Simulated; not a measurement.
## Dielectric response of PbTe (001) films

How well do thin rocksalt PbTe (001) films screen a perpendicular field?

Calculated with an electronic-structure code; plane-wave DFT, PBEsol, built-in PAW.

## Step 1: Set-up

The cell holds 6 atoms: 3 Pb and 3 Te. Cell: a = 4.568 Å, b = 4.568 Å, c = 24.460 Å, α = 90.0°, β = 90.0°, γ = 90.0°. It derives from PbTe (rocksalt PbTe). Vacuum lies along c.

## Step 2: Relaxation, 6 atoms, units 3

The structure is relaxed first, because levels and dipoles at a surface follow the positions of the outer atoms.

input.yaml reads:

```yaml
crystal:
  lattice:
    - [4.56790981, 0.0, 0.0]
    - [0.0, 4.56790981, 0.0]
    - [0.0, 0.0, 24.46]
  atoms:
    - { symbol: Pb, position: [0.5, 0.5, 0.3679476697] }
    - { symbol: Te, position: [0.0, 0.0, 0.3679476697] }
    - { symbol: Pb, position: [0.0, 0.0, 0.5] }
    - { symbol: Te, position: [0.5, 0.5, 0.5] }
    - { symbol: Pb, position: [0.5, 0.5, 0.6320523303] }
    - { symbol: Te, position: [0.0, 0.0, 0.6320523303] }
kpoints:
  mp_grid: { grid: [8, 8, 1] }
hamiltonian:
  xc: pbesol
scf:
  occupations: { method: fermi_dirac, width: 0.03 }
  convergence: { dr2_threshold: 1.0e-09 }
efield:
  axis: 3
  dipole_correction: true
  ramp_position: 0.97
  ramp_width: 0.06
relax:
  f_tol: 0.003
  max_steps: 100
output:
  write_potential: true
  write_density: true
  volumetric_format: npy
```

Launch:

```bash
$ dft run input.yaml --threads 4 --pin off --max-ram 12288MiB --backend cpu --events-out ev --progress --plain --runs-dir out
```

Numbers of over 12 decimals in the logs are rounded to 6 here.

Output:

```text
Engine: dft, aarch64-unknown-linux-gnu
Pseudopotentials: kind: paw
Pseudopotential: Pb, paw, valence charge 14, recommended cutoff 420 eV (normal), Pb.paw
Pseudopotential: Te, paw, valence charge 16, recommended cutoff 420 eV (normal), Te.paw
Functional definition: PBEsol
  exchange = pbesol_x
  correlation = pbesol_c
Crystal: 6 atoms, lattice volume = 510.377 Å³
Basis set: ecut = 420 eV, 10001 PW (Γ), exchange–correlation on 64×64×360 points (8 copies of the dense FFT grid, shifted against one another)
Bands: 54, of which v1, the nominal top of the filled ones, is band 45 counted from 1 (44 counted from 0)
Symmetry: 8 space group operations
k-points: 15 of 64
Non-local potential: Pb, projectors of the file, l = 0: 2, l = 1: 2, l = 2: 2, l = 3: 2
Non-local potential: Te, projectors of the file, l = 0: 2, l = 1: 2, l = 2: 2, l = 3: 2
PAW form: soft (Blöchl's): semilocal exchange-correlation on the pseudo side does not see the compensation charge
PAW frozen core: Pb, regenerated for the run's functional, and the local potential with it (the file was generated under x = pbe(κ = 0.804, μ = 0.219515), c = pbe(β = 0.066725))
PAW frozen core: Te, regenerated for the run's functional, and the local potential with it (the file was generated under x = pbe(κ = 0.804, μ = 0.219515), c = pbe(β = 0.066725))
PAW one-centre angular grid: Pb, 590 points (default); XC on 64 Gauss nodes
PAW one-centre angular grid: Te, 590 points (default); XC on 64 Gauss nodes
Initial density: superposition of atomic densities (neutral atoms: chi_scale 0, normalization atom), corrected by the library's trained network
Initial wavefunctions: pseudopotential atomic-orbital guess
Functional: x = pbesol(κ = 0.804, μ = 0.123457), c = pbesol(β = 0.046)
SCF iter   1: F=—  HF=-55970.799882 eV  |F-HF|=—  |Δ(HF+E_count)|=         —  Δρ=1.26e-3  dr2=1.98e-2  ethr=1.77e-3  p=0.000 e·Å  D=1.13e-14 V/Å  ΔV_dip=-0.00 eV  dr2_dipole=3.60e-7  V_vac-E_F(+/−)=4.30/4.30 eV  ⟨swp⟩=10.7  Hψ=3939  notcnv=0
efield: sawtooth ramp at fractional position 0.9700 (set: `efield.ramp_position`, or a place that a band, a saddle search or an elastic batch's reference lends), width 0.0600; the density the first Hamiltonian is built on has a dipole p = 0.000 e·Å; the dipole correction subtracts the counter field D = 1.13e-14 V/Å, which shifts the + side's vacuum level by -0.00 eV against the − side's; the planar-averaged density in the ramp window peaks in size at 3.0e-6 e/Å³
preconditioner: auto → Resta (q_TF=auto, 2.043 Å⁻¹)  ε∞=1.9  [insulator: Δε(μ)=0.770 eV  Ē_g=13.742 eV  σ=0.030 eV  W_gap=1.00  n_scr=78 (ndim 8)  ℏωp=12.7 eV  f_vac=0.570  D(μ)=0.00/eV (n_scr^D=0)  ε∞_Penn≈1.9  vacuum switching on, ρ_ref=1.4e-2 e/Å³]
SCF iter   2: F=—  HF=-55970.794272 eV  |F-HF|=—  |Δ(HF+E_count)|=   5.61e-3  Δρ=6.72e-4  dr2=3.59e-3  ethr=2.21e-5  p=0.000 e·Å  D=1.41e-4 V/Å  ΔV_dip=-0.00 eV  dr2_dipole=5.30e-6  V_vac-E_F(+/−)=4.17/4.17 eV  ⟨swp⟩=3.0  Hψ=1538  notcnv=0  defer=42
SCF iter   3: F=—  HF=-55970.794307 eV  |F-HF|=—  |Δ(HF+E_count)|=   3.57e-5  Δρ=2.69e-4  dr2=1.87e-3  ethr=3.99e-6  p=-0.001 e·Å  D=-4.43e-4 V/Å  ΔV_dip=0.01 eV  dr2_dipole=5.77e-5  V_vac-E_F(+/−)=4.16/4.15 eV  ⟨swp⟩=2.1  Hψ=1280  notcnv=0  defer=42
SCF iter   4: F=—  HF=-55970.794280 eV  |F-HF|=—  |Δ(HF+E_count)|=   2.74e-5  Δρ=1.34e-4  dr2=9.14e-4  ethr=2.08e-6  p=0.003 e·Å  D=1.20e-3 V/Å  ΔV_dip=-0.03 eV  dr2_dipole=4.19e-4  V_vac-E_F(+/−)=4.09/4.12 eV  ⟨swp⟩=2.1  Hψ=898  notcnv=0  defer=42
SCF iter   5: F=—  HF=-55970.794261 eV  |F-HF|=—  |Δ(HF+E_count)|=   1.91e-5  Δρ=1.01e-4  dr2=5.47e-4  ethr=1.02e-6  p=-0.003 e·Å  D=-9.30e-4 V/Å  ΔV_dip=0.02 eV  dr2_dipole=2.52e-4  V_vac-E_F(+/−)=4.12/4.09 eV  ⟨swp⟩=1.9  Hψ=831  notcnv=0  defer=42
SCF iter   6: F=—  HF=-55970.794228 eV  |F-HF|=—  |Δ(HF+E_count)|=   3.27e-5  Δρ=5.23e-5  dr2=1.02e-4  ethr=6.08e-7  p=-0.001 e·Å  D=-3.99e-4 V/Å  ΔV_dip=0.01 eV  dr2_dipole=4.65e-5  V_vac-E_F(+/−)=4.11/4.10 eV  ⟨swp⟩=1.1  Hψ=776  notcnv=0  defer=42
SCF iter   7: F=—  HF=-55970.794219 eV  |F-HF|=—  |Δ(HF+E_count)|=   9.38e-6  Δρ=1.59e-5  dr2=7.91e-6  ethr=1.14e-7  p=-0.000 e·Å  D=-1.06e-4 V/Å  ΔV_dip=0.00 eV  dr2_dipole=3.52e-6  V_vac-E_F(+/−)=4.10/4.10 eV  ⟨swp⟩=1.6  Hψ=786  notcnv=0  defer=42
SCF iter   8: F=—  HF=-55970.794360 eV  |F-HF|=—  |Δ(HF+E_count)|=   1.41e-4  Δρ=3.26e-6  dr2=1.63e-7  ethr=8.79e-9  p=-0.000 e·Å  D=-1.19e-5 V/Å  ΔV_dip=0.00 eV  dr2_dipole=3.79e-8  V_vac-E_F(+/−)=4.10/4.10 eV  ⟨swp⟩=2.0  Hψ=982  notcnv=0  defer=42
SCF iter   9: F=—  HF=-55970.794360 eV  |F-HF|=—  |Δ(HF+E_count)|=   2.72e-8  Δρ=8.46e-7  dr2=5.36e-9  ethr=1.81e-10  p=-0.000 e·Å  D=-3.06e-6 V/Å  ΔV_dip=0.00 eV  dr2_dipole=3.59e-10  V_vac-E_F(+/−)=4.10/4.10 eV  ⟨swp⟩=3.1  Hψ=1518  notcnv=0  defer=42
SCF iter  10: F=-55970.794360 eV  HF=-55970.794360 eV  |F-HF|=1.24e-10  |Δ(HF+E_count)|=   2.11e-9  Δρ=2.87e-7  dr2=8.05e-10  ethr=1.11e-12  p=0.000 e·Å  D=2.72e-7 V/Å  ΔV_dip=-0.00 eV  dr2_dipole=5.93e-12  V_vac-E_F(+/−)=4.10/4.10 eV  ⟨swp⟩=8.7  Hψ=4955  notcnv=0
SCF 1 converged in 10 iterations: F = -55970.794360 eV  dr2 = 8.05e-10
  greatest PAW one-centre occupation: 0.998 electrons in one spin orbital (limit 2), on the Te atom at site 5 (counted from 0), in its partial waves of l = 2
relax step   1: F+E_penalty+E_count = -55970.79435984 eV  Δ(F+E_penalty+E_count) = +0.000e0 eV  max|allowed force component| = 4.171e-1 eV/Å  Δτ_max = 0.0000 Å  (10 SCF iters, accepted)
Initial density: handed on by an earlier stage of this run
Initial wavefunctions: those handed on with the density
iter 1 solved again at ethr=4.31e-5 eV; its pass at ethr=3.10e-3 eV (dr2=3.88e-2 eV) is discarded
SCF iter   1: F=—  HF=-55970.860851 eV  |F-HF|=—  |Δ(HF+E_count)|=         —  Δρ=2.03e-3  dr2=3.82e-2  ethr=4.31e-5  p=0.000 e·Å  D=2.72e-7 V/Å  ΔV_dip=-0.00 eV  dr2_dipole=1.48e-12  V_vac-E_F(+/−)=4.01/4.01 eV  ⟨swp⟩=2.1  Hψ=3332  notcnv=0  defer=37
efield: sawtooth ramp at fractional position 0.9700 (set: `efield.ramp_position`, or a place that a band, a saddle search or an elastic batch's reference lends), width 0.0600; the density the first Hamiltonian is built on has a dipole p = 0.000 e·Å; the dipole correction subtracts the counter field D = 2.72e-7 V/Å, which shifts the + side's vacuum level by -0.00 eV against the − side's; the planar-averaged density in the ramp window peaks in size at 2.0e-6 e/Å³
[...]
SCF iter   3: F=—  HF=-55970.867512 eV  |F-HF|=—  |Δ(HF+E_count)|=   4.66e-5  Δρ=7.74e-5  dr2=1.66e-4  ethr=4.75e-7  p=0.000 e·Å  D=1.94e-6 V/Å  ΔV_dip=-0.00 eV  dr2_dipole=1.09e-9  V_vac-E_F(+/−)=4.18/4.18 eV  ⟨swp⟩=2.0  Hψ=996  notcnv=0  defer=39
SCF iter   4: F=—  HF=-55970.867501 eV  |F-HF|=—  |Δ(HF+E_count)|=   1.12e-5  Δρ=4.55e-5  dr2=5.23e-5  ethr=1.84e-7  p=-0.000 e·Å  D=-5.36e-6 V/Å  ΔV_dip=0.00 eV  dr2_dipole=8.57e-9  V_vac-E_F(+/−)=4.17/4.17 eV  ⟨swp⟩=2.0  Hψ=1221  notcnv=0  defer=39
SCF iter   5: F=—  HF=-55970.867476 eV  |F-HF|=—  |Δ(HF+E_count)|=   2.53e-5  Δρ=1.42e-5  dr2=2.05e-6  ethr=5.81e-8  p=0.000 e·Å  D=9.70e-6 V/Å  ΔV_dip=-0.00 eV  dr2_dipole=2.83e-8  V_vac-E_F(+/−)=4.17/4.17 eV  ⟨swp⟩=2.0  Hψ=870  notcnv=0  defer=39
SCF iter   6: F=—  HF=-55970.867635 eV  |F-HF|=—  |Δ(HF+E_count)|=   1.60e-4  Δρ=5.28e-6  dr2=2.87e-6  ethr=2.28e-9  p=-0.000 e·Å  D=-6.98e-5 V/Å  ΔV_dip=0.00 eV  dr2_dipole=1.46e-6  V_vac-E_F(+/−)=4.17/4.17 eV  ⟨swp⟩=2.1  Hψ=993  notcnv=0  defer=39
SCF iter   7: F=—  HF=-55970.867635 eV  |F-HF|=—  |Δ(HF+E_count)|=   2.23e-7  Δρ=1.94e-6  dr2=1.17e-7  ethr=2.28e-9  p=0.000 e·Å  D=1.29e-5 V/Å  ΔV_dip=-0.00 eV  dr2_dipole=4.85e-8  V_vac-E_F(+/−)=4.17/4.17 eV  ⟨swp⟩=1.9  Hψ=815  notcnv=0  defer=39
SCF iter   8: F=—  HF=-55970.867635 eV  |F-HF|=—  |Δ(HF+E_count)|=   1.40e-8  Δρ=6.65e-7  dr2=6.44e-9  ethr=1.30e-10  p=0.000 e·Å  D=2.67e-6 V/Å  ΔV_dip=-0.00 eV  dr2_dipole=2.10e-9  V_vac-E_F(+/−)=4.17/4.17 eV  ⟨swp⟩=2.0  Hψ=958  notcnv=0  defer=39
SCF iter   9: F=-55970.867635 eV  HF=-55970.867635 eV  |F-HF|=7.28e-11  |Δ(HF+E_count)|=   3.22e-9  Δρ=1.92e-7  dr2=2.95e-10  ethr=1.11e-12  p=0.000 e·Å  D=3.13e-7 V/Å  ΔV_dip=-0.00 eV  dr2_dipole=4.40e-11  V_vac-E_F(+/−)=4.17/4.17 eV  ⟨swp⟩=6.8  Hψ=4776  notcnv=0
SCF 3 converged in 9 iterations: F = -55970.867635 eV  dr2 = 2.95e-10
relax step   3: F+E_penalty+E_count = -55970.86763526 eV  Δ(F+E_penalty+E_count) = -8.899e-3 eV  max|allowed force component| = 2.311e-2 eV/Å  Δτ_max = 0.0483 Å  (9 SCF iters, accepted)
SCF iter   1: F=—  HF=-55970.867659 eV  |F-HF|=—  |Δ(HF+E_count)|=         —  Δρ=6.31e-5  dr2=5.66e-5  ethr=2.76e-7  p=0.000 e·Å  D=3.13e-7 V/Å  ΔV_dip=-0.00 eV  dr2_dipole=7.02e-11  V_vac-E_F(+/−)=4.17/4.17 eV  ⟨swp⟩=3.3  Hψ=1817  notcnv=0  defer=39
efield: sawtooth ramp at fractional position 0.9700 (set: `efield.ramp_position`, or a place that a band, a saddle search or an elastic batch's reference lends), width 0.0600; the density the first Hamiltonian is built on has a dipole p = 0.000 e·Å; the dipole correction subtracts the counter field D = 3.13e-7 V/Å, which shifts the + side's vacuum level by -0.00 eV against the − side's; the planar-averaged density in the ramp window peaks in size at 1.1e-6 e/Å³
preconditioner: auto → Resta (q_TF=auto, 2.043 Å⁻¹)  ε∞=1.8  [insulator: Δε(μ)=0.807 eV  Ē_g=13.816 eV  σ=0.030 eV  W_gap=1.00  n_scr=78 (ndim 8)  ℏωp=12.7 eV  f_vac=0.579  D(μ)=0.00/eV (n_scr^D=0)  ε∞_Penn≈1.8  vacuum switching on, ρ_ref=1.4e-2 e/Å³]
SCF iter   2: F=—  HF=-55970.867635 eV  |F-HF|=—  |Δ(HF+E_count)|=   2.44e-5  Δρ=4.36e-5  dr2=2.48e-5  ethr=6.29e-8  p=-0.000 e·Å  D=-1.64e-6 V/Å  ΔV_dip=0.00 eV  dr2_dipole=6.60e-10  V_vac-E_F(+/−)=4.17/4.17 eV  ⟨swp⟩=2.0  Hψ=1060  notcnv=0  defer=39
SCF iter   3: F=—  HF=-55970.867634 eV  |F-HF|=—  |Δ(HF+E_count)|=   4.40e-7  Δρ=2.37e-5  dr2=3.86e-6  ethr=2.76e-8  p=0.000 e·Å  D=2.54e-6 V/Å  ΔV_dip=-0.00 eV  dr2_dipole=2.11e-9  V_vac-E_F(+/−)=4.17/4.17 eV  ⟨swp⟩=2.0  Hψ=880  notcnv=0  defer=39
SCF iter   4: F=—  HF=-55970.867789 eV  |F-HF|=—  |Δ(HF+E_count)|=   1.54e-4  Δρ=8.38e-6  dr2=5.21e-7  ethr=4.29e-9  p=-0.000 e·Å  D=-1.37e-5 V/Å  ΔV_dip=0.00 eV  dr2_dipole=5.48e-8  V_vac-E_F(+/−)=4.17/4.17 eV  ⟨swp⟩=2.0  Hψ=946  notcnv=0  defer=39
SCF iter   5: F=—  HF=-55970.867789 eV  |F-HF|=—  |Δ(HF+E_count)|=   2.35e-7  Δρ=3.69e-6  dr2=1.52e-6  ethr=5.79e-10  p=0.000 e·Å  D=5.08e-5 V/Å  ΔV_dip=-0.00 eV  dr2_dipole=7.74e-7  V_vac-E_F(+/−)=4.17/4.17 eV  ⟨swp⟩=2.0  Hψ=957  notcnv=0  defer=39  recentre
SCF iter   6: F=—  HF=-55970.867789 eV  |F-HF|=—  |Δ(HF+E_count)|=   1.49e-7  Δρ=1.62e-6  dr2=2.35e-8  ethr=5.79e-10  p=-0.000 e·Å  D=-3.97e-6 V/Å  ΔV_dip=0.00 eV  dr2_dipole=4.21e-9  V_vac-E_F(+/−)=4.17/4.17 eV  ⟨swp⟩=1.9  Hψ=834  notcnv=0  defer=39
SCF iter   7: F=-55970.867789 eV  HF=-55970.867789 eV  |F-HF|=1.15e-9  |Δ(HF+E_count)|=   1.60e-8  Δρ=3.78e-7  dr2=6.53e-10  ethr=1.11e-12  p=-0.000 e·Å  D=-3.68e-7 V/Å  ΔV_dip=0.00 eV  dr2_dipole=1.76e-11  V_vac-E_F(+/−)=4.17/4.17 eV  ⟨swp⟩=7.1  Hψ=5511  notcnv=0
SCF 4 converged in 7 iterations: F = -55970.867789 eV  dr2 = 6.53e-10
relax step   4: F+E_penalty+E_count = -55970.86778883 eV  Δ(F+E_penalty+E_count) = -1.536e-4 eV  max|allowed force component| = 9.716e-4 eV/Å  Δτ_max = 0.0063 Å  (7 SCF iters, accepted)
NSCF: frozen V_eff on 15 k-points
the band table was solved once a step of the walk had ended and its energy, with any forces and stress, was formed, with the checks that follow a solve (4020 applications of the Hamiltonian). They found nothing against the state; the energy, forces and stress were not computed again (output.eigenvalues in the input reference)
SCF converged after 7 iterations
Free energy (F): -55970.867789 eV
Harris-Foulkes:  -55970.867789 eV  (|F-HF|=1.15e-9)
Internal energy: -55970.867789 eV  (E = F + TS)
E sigma→0 (E₀):  -55970.867789 eV
Entropy (-TS):   -0.000000 eV (-0.000 meV/atom)
Fermi energy:    1.032971 eV
Dipole field:    D = 0.000003 V/Å  (p = 0.000009 e·Å, saw-weighted, corrected)
Work function:   Φ+ = 4.1743 eV   Φ− = 4.1744 eV
Levels:          The Fermi level and band energies are counted from a zero that moves with the ramp; work functions are not
--- Per-component energies (eV) ---
  E_band       = -1669.810321
  E_kinetic    = 1405.076822
  E_local      = -64268.558607  (includes V_loc(G=0)·N_el)
  E_nonlocal   = 132.848828
  E_hartree    = 31955.711478
  E_xc         = -1027.054369
  E_vxc        = -710.135859  (∫ρ·V_xc dr)
  E_paw        = -44517.378054  (= ΣΔE_a)
  E_vpaw       = -2140.464603  (= ΣTr[D̂ρ^β])
  E_aug_tail   = -0.000442  (compensation charges beyond the density's cutoff)
  E_efield     = 0.000000  (sawtooth field / dipole correction)
  E_vefield    = 0.000000  (∫n·V_field dr)
  E_ewald      = 20347.175760
  E_core_change = 1.310795  (= ΣΔE_core)
  E_smearing   = -0.000000  (= −TS)
  E_closure    = 0.000000  (closes the sum)
  Σ components = -55970.867789   (vs F -55970.867789, Δ=0.00e0)
--- Forces (eV/Å), atoms counted from 1 ---
  atom   1  Pb    -0.00000000     0.00000000     0.00097152
  atom   2  Te     0.00000000     0.00000000     0.00002836
  atom   3  Pb    -0.00000000     0.00000000     0.00000691
  atom   4  Te     0.00000000     0.00000000    -0.00000685
  atom   5  Pb     0.00000000     0.00000000    -0.00096650
  atom   6  Te     0.00000000     0.00000000    -0.00003377
  max |Σ_I F_I| component: 3.29e-7 eV/Å
--- Band table (eV; the first three rows and the last of 15) ---
  k-point 0: bands = [... 41 lower, -0.8921, -0.8439, -0.8439, -0.1636, 2.6853, 3.1769, 3.9700, 4.7199, ... 5 higher]
  k-point 1: bands = [... 41 lower, -0.8674, -0.7305, -0.5419, -0.2575, 2.6939, 2.9682, 3.9600, 4.1206, ... 5 higher]
  k-point 2: bands = [... 41 lower, -0.6262, -0.4275, -0.4038, 0.0222, 2.4195, 2.7548, 2.7814, 3.0288, ... 5 higher]
  k-point 14: bands = [... 41 lower, -2.3705, -1.5938, -1.3110, 0.2817, 2.1753, 4.3158, 4.3519, 4.3519, ... 5 higher]
--- Relaxed structure (4 steps of the walk, 4 accepted, 0 SCFs on fresh bases) ---
  F+E_penalty+E_count = -55970.86778883 eV   max|allowed force component| = 9.716e-4 eV/Å
  atoms:
    - { symbol: Pb, position: [0.5, 0.5, 0.374197] }
    - { symbol: Te, position: [0, 0.0, 0.369830] }
    - { symbol: Pb, position: [0, 0.0, 0.500000] }
    - { symbol: Te, position: [0.5, 0.5, 0.500000] }
    - { symbol: Pb, position: [0.5, 0.5, 0.625803] }
    - { symbol: Te, position: [0, 0.0, 0.630170] }
```

The job ended after 35 s (4 threads of Arm Neoverse V1, shared host; peak memory 1.1 GiB; 2.3 min of CPU time).

Step by step:

| step | energy less that of the first step (eV) | largest force component (eV/Å) |
| --- | --- | --- |
| 1 | 0.0000 | 0.4171 |
| 2 | -0.0644 | 0.1519 |
| 3 | -0.0733 | 0.0231 |
| 4 | -0.0734 | 0.0010 |

The run keeps the 8 symmetry operations that it works with, so distortions that break them were not tested.

The atoms that moved most (Å):

| atom | dx | dy | dz | length |
| --- | --- | --- | --- | --- |
| Pb5 | 0.000 | 0.000 | -0.153 | 0.153 |
| Pb1 | 0.000 | 0.000 | 0.153 | 0.153 |
| Te2 | 0.000 | 0.000 | 0.046 | 0.046 |
| Te6 | 0.000 | 0.000 | -0.046 | 0.046 |

Final coordinates:

```xyz
6
Lattice="4.5679 0.0000 0.0000 0.0000 4.5679 0.0000 0.0000 0.0000 24.4600" Properties=species:S:1:pos:R:3
Pb    2.2840    2.2840    9.1528
Te    0.0000    0.0000    9.0460
Pb    0.0000    0.0000   12.2300
Te    2.2840    2.2840   12.2300
Pb    2.2840    2.2840   15.3072
Te    0.0000    0.0000   15.4140
```

This step gave:

```yaml
dipole_along_the_normal: 8.92e-6 e·Å
```

Running mean over 3.23 Å of the planar mean; the ramp of the sawtooth is left out. Table of electron's electrostatic potential energy less the Fermi level by z:

z (Å), electron's electrostatic potential energy less the Fermi level (eV) and a bar from the least value:
```
      3.0       4.17 ##############################
      3.5       4.17 ##############################
      4.0       4.17 ##############################
      4.5       4.17 ##############################
      5.0       4.17 ##############################
      5.5       4.14 ##############################
      6.0       4.04 #############################
      6.5       3.67 ############################
      7.0       2.49 #######################
      7.5       0.94 ################
      8.0      -0.73 #########
      8.5      -1.94 ####
      9.0      -2.29 ###
      9.5      -2.43 ##
     10.0      -2.69 #
     10.5      -2.84 
     11.0      -2.88 
     11.5      -2.73 #
     12.0      -2.59 #
     12.5      -2.59 #
     13.0      -2.75 #
     13.5      -2.88 
     14.0      -2.84 
     14.5      -2.66 #
     15.0      -2.42 ##
     15.5      -2.28 ###
     16.0      -1.89 ####
     16.5      -0.59 ##########
     17.0       1.06 #################
     17.5       2.61 #######################
     18.0       3.72 ############################
     18.5       4.06 ##############################
     19.0       4.14 ##############################
     19.5       4.17 ##############################
     20.0       4.17 ##############################
     20.5       4.17 ##############################
     21.0       4.17 ##############################
```

The relaxation took 4 steps and lowered the energy by 0.073 eV; the largest force on the free atoms ends at 9.7e-4 eV/Å.

The gap is 0.81 eV.

[end of part 1 of 4]

[Logs are printed without paths, hosts, clocks, repeated set-up lines and the standing remarks that a program may print on its own settings, such as how far it seeks lower states.]

[Hosts, paths, dates, database ids (printed as entryN), source tags and the programs' standing remarks are cut or masked in the printed files.]

[Maps of the electrostatic potential energy from the program leave out the sawtooth potential of an applied field or a dipole correction, so their vacuum need not be flat; planar profiles and work functions include it.]
